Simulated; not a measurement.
# Band gap of carbon polytypes against hexagonality, tested on 6H and 2H, with the depth of a cubic well in 4H

Diamond and its hexagonal relatives contain the same tetrahedral bonds and differ only in how the layers are stacked. If the gap follows the stacking by a simple rule, a few calculated polytypes suffice to estimate others, and to judge whether a cubic inclusion in a hexagonal polytype will trap electrons. We ask whether the gap is linear in the share of hexagonal layers, what a line gives for 6H and 2H, and how strongly a thin cubic inclusion in 4H binds an electron. The long-period polytypes are treated as ideal crystals; real hexagonal diamond is usually heavily faulted.

## From stacking to a straight line

A layer is hexagonal if its two neighbours lie over each other, and cubic otherwise. The hexagonality $h$ is the share of hexagonal layers: 0 in 3C (diamond), 1 in 2H (lonsdaleite). In 6H, stacked ABCACB, the two A layers are hexagonal and the other four cubic, so $h=1/3$.

Suppose that runs of cubic stacking act as wells for the lowest conduction state. Shorter runs confine it more and raise its energy, so the gap should grow with $h$. This argument gives a direction but no functional form. The straight line is an empirical choice, known as the rule of Choyke, Hamilton and Patrick:

$$E_g(h)=a+bh .$$

With $X$ for hexagonality and $Y$ for the gap, minimising the squared residuals gives

$$b=\frac{S_{xy}}{S_{xx}},\qquad a=\bar Y-b\bar X,$$

where $S_{xx}=\sum(X-\bar X)^2$ and $S_{xy}=\sum(X-\bar X)(Y-\bar Y)$.

## The bound state of a thin inclusion

We model a cubic inclusion of thickness $L$ as a square well of depth $V_0$, with the same effective mass $m^*$ inside and outside. The ground state is a cosine of wavenumber $k$ inside and a decaying exponential outside. Matching value and slope at the walls, with $u=kL/2$, gives

$$u\tan u=\sqrt{u_0^2-u^2},\qquad u_0^2=\frac{m^*V_0L^2}{2\hbar^2}.$$

For $0<u<\pi/2$ this reduces to $u=u_0\cos u$. With the infinite-wall energy $E_\infty=\hbar^2\pi^2/(2m^*L^2)$,

$$u_0=\frac{\pi}{2}\sqrt{\frac{V_0}{E_\infty}},\qquad E_b=V_0\left[1-\left(\frac{u}{u_0}\right)^2\right],$$

where $E_b$ is the binding energy below the barrier. We take the whole gap difference between 4H and 3C as $V_0$, which neglects any step in the valence band.

## Fitting the line

| quantity | symbol | value | unit | origin |
| --- | --- | --- | --- | --- |
| hexagonality of 6H (ABCACB) | $h^*$ | 0.3333 | – | counted from the sequence |
| thickness of a cubic inclusion | $L$ | 1.5 | nm | chosen condition |
| mass along the stacking axis, assumed | $m^*$ | 0.4 | m₀ | chosen condition |

Constants: $\hbar^2/2m_0$ = 3.81 eV Å².

The gaps come from plane-wave calculations with the r2SCAN functional on relaxed crystals. The 6H and 2H values are kept out of the fit. In the table, $u$ and $w$ are the deviations of $X$ and $Y$ from their means; this $u$ is unrelated to the well variable.

Gap Y against the hexagonality X; u = X less its mean, w = Y less its mean; the sums of the last two columns are S_xx and S_xy (computed: unnamed code, plane waves, PAW, r2SCAN, cell and atoms relaxed, smallest gap on the mesh and on lines of high symmetry):

| stacking | X | Y (eV) | u | w | u² | u·w |
| --- | --- | --- | --- | --- | --- | --- |
| 3C | 0.000 | 4.365 | −0.2875 | −0.2633 | 0.08266 | 0.07570 |
| 8H | 0.250 | 4.631 | −0.0375 | 0.0027 | 0.00141 | −0.00010 |
| 15R | 0.400 | 4.719 | 0.1125 | 0.0907 | 0.01266 | 0.01020 |
| 4H | 0.500 | 4.798 | 0.2125 | 0.1697 | 0.04516 | 0.03606 |
| sum | 1.150 | 18.513 |  |  | 0.14189 | 0.12186 |
| mean | 0.2875 | 4.6283 |  |  |  |  |

The slope and intercept are

$$b=\frac{0.12186\ \text{eV}}{0.14189}=0.8588\ \text{eV},$$

$$a=4.6283-0.8588\times0.2875=4.3814\ \text{eV}.$$

Residuals of the line, Y less (intercept + slope × X) (arithmetic):

| X | Y | line | residual |
| --- | --- | --- | --- |
| 0.000 | 4.365 | 4.3814 | −0.0164 |
| 0.250 | 4.631 | 4.5961 | 0.0349 |
| 0.400 | 4.719 | 4.7249 | −0.0059 |
| 0.500 | 4.798 | 4.8108 | −0.0128 |

Two parameters were fitted to four points, so the scatter is the root of the sum of squared residuals divided by two:

$$s=\sqrt{\frac{\sum r_i^2}{4-2}}=0.029\ \text{eV}.$$

The line then gives, for 6H and 2H,

$$E^*=4.3814+0.8588\times0.3333=4.668\ \text{eV},$$

$$E_{2H}=4.3814+0.8588=5.240\ \text{eV}.$$

The first is an interpolation. The second reaches to twice the largest hexagonality in the fit.

## Working the cubic well in 4H

Since 4H has $h=1/2$, its gap exceeds that of 3C on the line by

$$\Delta E=\frac{0.8588}{2}=0.429\ \text{eV}.$$

The two calculated gaps in the table themselves differ by about 0.43 eV, so the fit hardly affects this depth. For $L=1.5$ nm, or 15 Å, and the assumed mass of $0.4\,m_0$,

$$E_\infty=\frac{3.81\ \text{eV Å}^2}{0.4}\left(\frac{\pi}{15\ \text{Å}}\right)^2=0.418\ \text{eV},$$

$$u_0=\frac{\pi}{2}\sqrt{\frac{0.429}{0.418}}=1.59 .$$

The root of $u-1.59\cos u=0$ is found by bisection: the left side is negative at $u=0$ and positive at $u=\pi/2$, and the interval is halved repeatedly, keeping the half in which the sign changes. This gives $u=0.939$. Repeated substitution into $u=u_0\cos u$ fails here, because $u_0\sin u$ exceeds 1 at the root and each step enlarges the error. Finally,

$$E_b=0.429\left[1-\left(\frac{0.939}{1.59}\right)^2\right]=0.279\ \text{eV}.$$

The electron lies 0.150 eV above the well floor and is bound by many times the thermal energy at room temperature.

| quantity | this estimate | held against | unit | estimate less reference |
| --- | --- | --- | --- | --- |
| gap of 6H | 4.668 | 4.661 (a) | eV | +0.0070 (+0.2 %) |
| gap of 2H, extrapolated | 5.240 | 3.601 (a) | eV | +1.64 (+46 %) |

(a) Full calculation: unnamed code, plane waves, PAW, r2SCAN, cell and atoms relaxed, smallest gap on the mesh and on lines of high symmetry.

## Where the line holds and where it breaks

The 6H estimate agrees with the full calculation within the scatter of the fit. From 3C to 4H, the gap is therefore linear in $h$ to a few hundredths of an eV. The length of the longest cubic run also affects the gap, but no two fitted stackings share the same $h$, so these residuals cannot isolate that effect.

For 2H the line fails even in direction: the calculated gap lies about 0.76 eV below that of 3C, where the line predicts a rise. Fit scatter cannot explain this. The line pivots about $\bar X$, and 2H is between three and four times as far from that point as 4H, so a tilt of 0.03 eV at 4H becomes only about 0.1 eV at 2H. Nor can an incomplete search for the band edges, since a missed edge would make the true 2H gap smaller still.

The main cause is a change of conduction minimum. In diamond the minimum lies between Γ and X; in lonsdaleite the full calculation places it at K, with a different wavevector in the layer plane. Perfect stacking conserves that wavevector, so the two minima form separate families, and a line fitted to one says nothing about the other. The change of minimum is not the whole miss, however: in the same calculation the lowest conduction state of 2H on the path from Γ to M, reached at M itself, also lies roughly half an eV below the fitted line. The rise has thus ended in the first family too. The 9R stacking, with $h=2/3$ and left out of the fit, already falls roughly 0.2 eV below the line in the full calculation, so the departure begins between 4H and 9R.

## What limits the accuracy

For the absolute gap of 6H, the functional is the limit. It understates the gaps of all these polytypes by a similar amount. Such a shift passes one for one into $a$ and $E^*$ but leaves $b$ and $\Delta E$ nearly unchanged. Agreement with the 6H calculation tests the interpolation, not this shared error.

For the inclusion, the limit is the unknown valence-band step. Differentiating the well equations gives

$$\frac{dE_b}{dV_0}=1-\frac{\cos^2u}{1+u\tan u}\approx0.85,$$

so an error of 0.1 eV in the depth changes the binding by nearly 0.09 eV. The assumed mass matters less: the energy above the well floor varies locally as about $(m^*)^{-0.6}$, and a mass wrong by a third shifts the level by roughly 0.03 eV. Spontaneous polarisation, which complicates such wells in compound polytypes, is forbidden by inversion symmetry in both 3C and 4H carbon. The binding energy remains a model estimate, with no full calculation of the inclusion to test it here.

Measured cost of this study's runs, whether or not they are used above (cell relaxation and bands, r2SCAN, C, cutoff 600 eV), on shared hosts:

| atoms | k-mesh | hardware | wall time |
| --- | --- | --- | --- |
| 2 | 16×16×16 | 4 threads of Arm Neoverse V2 | 4 s |
| 16 | 15×15×2 | 4 threads of Arm Neoverse V1 | 45 s |
| 12 | 15×15×3 | 4 threads of Arm Neoverse N1 | 62 s |
| 10 | 15×15×15 | 4 threads of Arm Neoverse N1 | 5 min |
| 8 | 15×15×4 | 4 threads of Arm Neoverse N1 | 46 s |
| 6 | 15×15×15 | 4 threads of Arm Neoverse V2 | 42 s |
| 4 | 15×15×8 | 4 threads of Arm Neoverse N1 | 22 s |
